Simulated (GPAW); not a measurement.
# Dielectric function and optical constants of TiTe2

Aim: the dielectric function of TiTe2, and the optical constants that follow from it.

Calculated with GPAW 26.7.0; DFT, PBE, plane-wave PAW (GPAW data sets), scalar-relativistic, RPA, optical limit.

## Step 1: Starting point

It takes space group P-3m1 (No. 164, trigonal). Conventional cell: a = 3.777 Å, b = 3.777 Å, c = 6.498 Å, α = 90.00°, β = 90.00°, γ = 120.00°. Te has 3 Ti at 2.77 Å nearest. Nearest to Ti lie 6 Te at 2.77 Å. Farther neighbours and most contacts between anions are not listed.

## Step 2: Ground state

The self-consistent density comes first; it also tells whether there is a gap, which decides the occupations and the need for a Drude term.

This step: DFT, PBE, plane-wave PAW (GPAW data sets), scalar-relativistic, ground state (GPAW 26.7.0).

Contents of gs.py:

```python
from ase import Atoms
from ase.dft.bandgap import bandgap
from gpaw import GPAW, PW, FermiDirac

atoms = Atoms(['Te', 'Te', 'Ti'],
              cell=[[3.777000000004, 0.000000000000, 0.000000000000],
                    [-1.888500000002, 3.270977950097, 0.000000000000],
                    [0.000000000000, 0.000000000000, 6.498000000000]],
              scaled_positions=[[0.333333333333, 0.666666666667, 0.737200000000],
                                [0.666666666667, 0.333333333333, 0.262800000000],
                                [0.000000000000, 0.000000000000, 0.000000000000]],
              pbc=[True, True, True])
atoms.calc = GPAW(mode=PW(500), xc='PBE', kpts={'size': (7, 7, 4), 'gamma': True},
                  occupations=FermiDirac(0.05), maxiter=150, txt='gs.txt')
print('energy (eV)', atoms.get_potential_energy())
print('Fermi level (eV)', atoms.calc.get_fermi_level())
print('valence electrons', atoms.calc.get_number_of_electrons())
print('gap (eV)', bandgap(atoms.calc, output=None)[0])
print('direct gap (eV)', bandgap(atoms.calc, direct=True, output=None)[0])
atoms.calc.write('gs.gpw')
```

Run with:

```
$ OMP_NUM_THREADS=1 python gs.py
```

Numbers of over 12 decimals in the logs are rounded to 6 here.

Output:

```text
__  _  _
 | _ |_)|_||  |
 |__||  | ||/\| - 26.7.0

Versions:
  Python: 3.12.14
  ASE:    3.29.0
  Numpy:  2.5.5
  Scipy:  1.18.1
  Libxc:  7.0.0

Input parameters:
  mode=PW(ecut=500.0),
  kpts=MonkhorstPack(size=(7, 7, 4), gamma=True),
  maxiter=150,
  occupations=Occupations(name='fermi-dirac', width=0.05, fixmagmom=False),
  xc=XC(name='PBE')

Diagonalizing LCAO Hamiltonian
Converting LCAO to pw mode

        Te

            Te

       Ti

Atoms  # Å, Bohr magnetons
|   | symbol |         x |        y |        z |    initial magnetic moments |
| 0 |     Te | -0.000000 | 2.180652 | 4.790326 | ( 0.0000,  0.0000,  0.0000) |
| 1 |     Te |  1.888500 | 1.090326 | 1.707674 | ( 0.0000,  0.0000,  0.0000) |
| 2 |     Ti |  0.000000 | 0.000000 | 0.000000 | ( 0.0000,  0.0000,  0.0000) |

Unit cell  # Å
| periodic |         x |        y |        z |  lengths |     angles |
|      yes |  3.777000 | 0.000000 | 0.000000 | 3.777000 |  90.000000 |
|      yes | -1.888500 | 3.270978 | 0.000000 | 3.777000 |  90.000000 |
|      yes |  0.000000 | 0.000000 | 6.498000 | 6.498000 | 120.000000 |

Number of symmetries: 12
Symmetry operations  # r_c * U_cc + t_c -> r_c
|    | kind |            matrix            |
|  0 |  σ   |  1, 1, 0,  0,-1, 0,  0, 0, 1 |
|  1 |  S6  |  1, 1, 0, -1, 0, 0,  0, 0,-1 |
|  2 |  E   |  1, 0, 0,  0, 1, 0,  0, 0, 1 |
|  3 |  C2  |  1, 0, 0, -1,-1, 0,  0, 0,-1 |
|  4 |  C2  |  0, 1, 0,  1, 0, 0,  0, 0,-1 |
|  5 |  C3  |  0, 1, 0, -1,-1, 0,  0, 0, 1 |
|  6 |  S6  |  0,-1, 0,  1, 1, 0,  0, 0,-1 |
|  7 |  σ   |  0,-1, 0, -1, 0, 0,  0, 0, 1 |
|  8 |  σ   | -1, 0, 0,  1, 1, 0,  0, 0, 1 |
|  9 |  i   | -1, 0, 0,  0,-1, 0,  0, 0,-1 |
| 10 |  C3  | -1,-1, 0,  1, 0, 0,  0, 0, 1 |
| 11 |  C2  | -1,-1, 0,  0, 1, 0,  0, 0,-1 |

BZ-sampling:
  Number of BZ points: 196
  Number of IBZ points: 28

  Monkhorst-Pack size: [7, 7, 4]
  Monkhorst-Pack shift: [0.0, 0.0, 0.125]

K-points  # in reciprocal-cell coordinates
|     |                                coordinates |     weight |
|   0 | (  0.00000000,   0.00000000,   0.00000000) | 0.00510204 |
|   1 | (  0.00000000,   0.00000000,   0.25000000) | 0.01020408 |
|   2 | (  0.00000000,   0.00000000,   0.50000000) | 0.00510204 |
|   3 | (  0.14285714,   0.00000000,  -0.25000000) | 0.03061224 |
|   4 | (  0.14285714,   0.00000000,   0.00000000) | 0.03061224 |
|   5 | (  0.14285714,   0.00000000,   0.25000000) | 0.03061224 |
|   6 | (  0.14285714,   0.00000000,   0.50000000) | 0.03061224 |
|   7 | (  0.28571429,  -0.14285714,   0.00000000) | 0.03061224 |
|   8 | (  0.28571429,  -0.14285714,   0.25000000) | 0.06122449 |
|   9 | (  0.28571429,  -0.14285714,   0.50000000) | 0.03061224 |
| ... |                                            |            |
|  27 | (  0.42857143,   0.42857143,   0.50000000) | 0.03061224 |

Plane wave coefficients: 2054
Cutoff: 500.0 eV

Spin-components: 1 (collinear spins)
Bands:           19
Projectors:      16
Spin-degeneracy: 2
Datatype:        complex128

Parallelization:
  kpt:    1
  domain: 1
  band:   1

Density:
  Valence electrons: 24.0
  Components: 1
  Grid points: [20 20 35]
  Charge: 0.0  # |e|

Potential:
  Grid points: [20 20 35]

species:
  Te:
    name:    Tellurium
    id:
    Z:       52.0
    valence: 6
    core:    46
    charge:  0.0  # [|e|]
    compensation charges:
      type: gauss
      rc: 0.36  # [Å]
      lmax: 2
    cutoffs:
      filter: 2.09  # [Å]
      core: 3.17  # [Å]
    projectors
    | kind |    occ | energy [eV] | rcut [Å] |
    |   5s |  2.000 |     -15.089 |    1.180 |
    |   5p |  4.000 |      -5.955 |    1.196 |
    |    s |        |      12.123 |    1.180 |
    |    p |        |      21.256 |    1.196 |
    |    d |        |       0.000 |    1.238 |

    Using partial waves for Te as LCAO basis

  Ti:
    name:    Titanium
    id:
    Z:       22.0
    valence: 12
    core:    10
    charge:  0.0  # [|e|]
    compensation charges:
      type: gauss
      rc: 0.38  # [Å]
      lmax: 2
    cutoffs:
      filter: 2.23  # [Å]
      core: 1.02  # [Å]
    projectors
    | kind |    occ | energy [eV] | rcut [Å] |
    |   3s |  2.000 |     -62.623 |    1.270 |
    |   4s |  2.000 |      -4.466 |    1.270 |
    |   3p |  6.000 |     -38.862 |    1.058 |
    |   4p |  0.000 |      -1.466 |    1.058 |
    |   3d |  2.000 |      -4.258 |    1.058 |
    |    d |        |      22.953 |    1.058 |

    Using partial waves for Ti as LCAO basis

Reference energy: -392805.381149  # eV

eigensolver:
  PPCG
  Converge bands: occupied
  niter=2

density mixing:
  MSR1-Mixer
  Pratt-step length: 0.05
  Maximum mixing coefficient: 0.75
  Old densities: 10
  SVD Regularization: 0.005
  Good broyden scale: 1.0
  Trust region scale: 1.0
  Backstep threshold: 4.0
  History deletion threshold: 6.0
  Fourier metric: weight=20.0, sigma=0.015

occupation numbers:
  Fermi-Dirac:
    width: 0.0500  # eV

poisson solver:
  ecut: 4000.0  # eV

xc functional:
  name: PBE with 2 nearest neighbor stencil

convergence criteria:
- Maximum [total energy] change in last 3 cyles: 0.0005 eV / valence electron
- Maximum integral of absolute [dens]ity change: 0.0001 electrons / valence electron
- Maximum integral of absolute [eigenst]ate change: 4e-08 eV^2 / valence electron
maximum number of iterations: 150

SCF iterations
|iter     |      energy | eigst |  dens |
|iter:   1||  -15.333038 | +0.03 |       |
|iter:   2||  -15.295256 | -2.20 | -1.23 |
|iter:   3||  -15.508141 | -1.25 | -1.27 |
|iter:   4||  -15.366498 | -1.54 | -1.18 |
|iter:   5||  -15.158675 | -2.14 | -1.29 |
|iter:   6||  -15.161948 | -2.85 | -1.92 |
|iter:   7||  -15.160180c| -3.72 | -2.41 |
|iter:   8||  -15.160145c| -4.61 | -3.02 |
|iter:   9||  -15.160145c| -6.27 | -3.79 |
|iter:  10||  -15.160144c| -7.36 | -4.38c|
|iter:  11||  -15.160144c| -7.76c| -5.07c|

Converged in 11 steps
SCF loop duration: 16.833 s (1.530 s/step)
Energy contributions relative to reference atoms: (reference = -392805.381149)

Energy contributions:
  Kinetic:          25.217549
  Coulomb:         -25.416756
  Zero:              0.271266
  External:          0.000000
  Xc:              -15.226864
  Entropy:          -0.010680
  Spinorbit:         0.000000
  ----------------------------
  Free energy:     -15.165484
  Extrapolated:    -15.160144

dipole moment: (-6.004101, -10.399408, -20.659067)  # |e|*Ang

Fermi level: 6.633
Eigenvalues  # (at kpt = [0.000, 0.000, 0.000])
| band index |      eig [eV] | occ [0-2] |
|          0 |       -50.814 |     2.000 |
|          1 |       -27.075 |     2.000 |
|          2 |       -27.075 |     2.000 |
|          3 |       -27.042 |     2.000 |
|          4 |        -5.732 |     2.000 |
|          5 |        -4.229 |     2.000 |
|          6 |         1.431 |     2.000 |
|          7 |         4.973 |     2.000 |
|          8 |         4.973 |     2.000 |
|          9 |         7.007 |     0.001 |
|         10 |         7.054 |     0.000 |
|         11 |         7.054 |     0.000 |
|         12 |         7.221 |     0.000 |
|         13 |         7.717 |     0.000 |
|         14 |         7.717 |     0.000 |
|         15 |         9.718 |     0.000 |
|         16 |         9.718 |     0.000 |
|        ... |               |           |
|         18 |        12.599 |     0.000 |

No gap
No difference between direct/indirect transitions

--- standard output ---
energy (eV) -15.160144
Fermi level (eV) 6.633295
valence electrons 24.0
gap (eV) 0.0
direct gap (eV) 0.0
```

It took 19 s on 1 thread of Arm Neoverse V1, shared host; peak memory 0.17 GiB.

This step gave:

| Property | Result |
| --- | --- |
| energy | -15.16 eV |
| Fermi energy | 6.633 eV |
| electrons | 24 |

There are states at the Fermi level within the smearing, so the occupations stay smeared and the carriers get a Drude term.

## Step 3: Bands for the response

The response needs many more empty bands than the density does.

This step: DFT, PBE, plane-wave PAW (GPAW data sets), scalar-relativistic, bands at fixed density (GPAW 26.7.0).

Contents of nscf.py:

```python
from ase.dft.bandgap import bandgap
from gpaw import GPAW, FermiDirac

calc = GPAW('gs.gpw').fixed_density(kpts={'size': (10, 10, 5), 'gamma': True}, nbands=57, convergence={'bands': 51},
                                    occupations=FermiDirac(0.05), txt='nscf.txt')
print('gap (eV)', bandgap(calc, output=None)[0])
print('direct gap (eV)', bandgap(calc, direct=True, output=None)[0])
print('top band over the Fermi level (eV)', min(calc.get_eigenvalues(kpt=k)[50] for k in range(len(calc.get_ibz_k_points()))) - calc.get_fermi_level())
calc.write('full.gpw', mode='all')
```

Run with:

```
$ OMP_NUM_THREADS=1 python nscf.py
```

Output:

```text
Diagonalizing LCAO Hamiltonian
Converting LCAO to pw mode
convergence criteria:
- Maximum integral of absolute [eigenst]ate change: 4e-08 eV^2 / valence electron
maximum number of iterations: 150

SCF iterations
|iter     |      energy | eigst |  dens |
|iter:   1||             | +3.62 |       |
|iter:   2||             | +2.32 |       |
|iter:   3||             | +1.35 |       |
|iter:   4||             | +0.16 |       |
|iter:   5||             | -0.75 |       |
|iter:   6||             | -1.70 |       |
|iter:   7||             | -2.39 |       |
|iter:   8||             | -3.26 |       |
|iter:   9||             | -3.93 |       |
|iter:  10||             | -4.75 |       |
|iter:  11||             | -5.41 |       |
|iter:  12||             | -6.21 |       |
|iter:  13||             | -6.78 |       |
|iter:  14||             | -7.26 |       |
|iter:  15||             | -7.61c|       |
SCF steps: 15
  __  _  _
 | _ |_)|_||  |
 |__||  | ||/\| - 26.7.0

Versions:
  Python: 3.12.14
  ASE:    3.29.0
  Numpy:  2.5.5
  Scipy:  1.18.1
  Libxc:  7.0.0

Input parameters:
  mode=PW(ecut=500.0),
  convergence={'bands': 51},
  gpts=array([20, 20, 35]),
  kpts=MonkhorstPack(size=(10, 10, 5), gamma=True),
  maxiter=150,
  nbands=57,
  occupations=Occupations(name='fermi-dirac', width=0.05, fixmagmom=False),
  parallel={},
  xc=XC(name='PBE')

--- standard output ---
gap (eV) 0.0
direct gap (eV) 0.0
top band over the Fermi level (eV) 26.573203
```

It took 2.4 min on 1 thread; peak memory 0.29 GiB.

[end of part 1 of 2]

[Machine, clock and banner lines and Python warnings are left out of the logs.]

[Logs are printed without paths, hosts, clocks, repeated set-up lines and the standing remarks that a program may print on its own settings, such as how far it seeks lower states.]

[Hosts, paths, dates, database ids (printed as entryN), source tags and the programs' standing remarks are cut or masked in the printed files.]
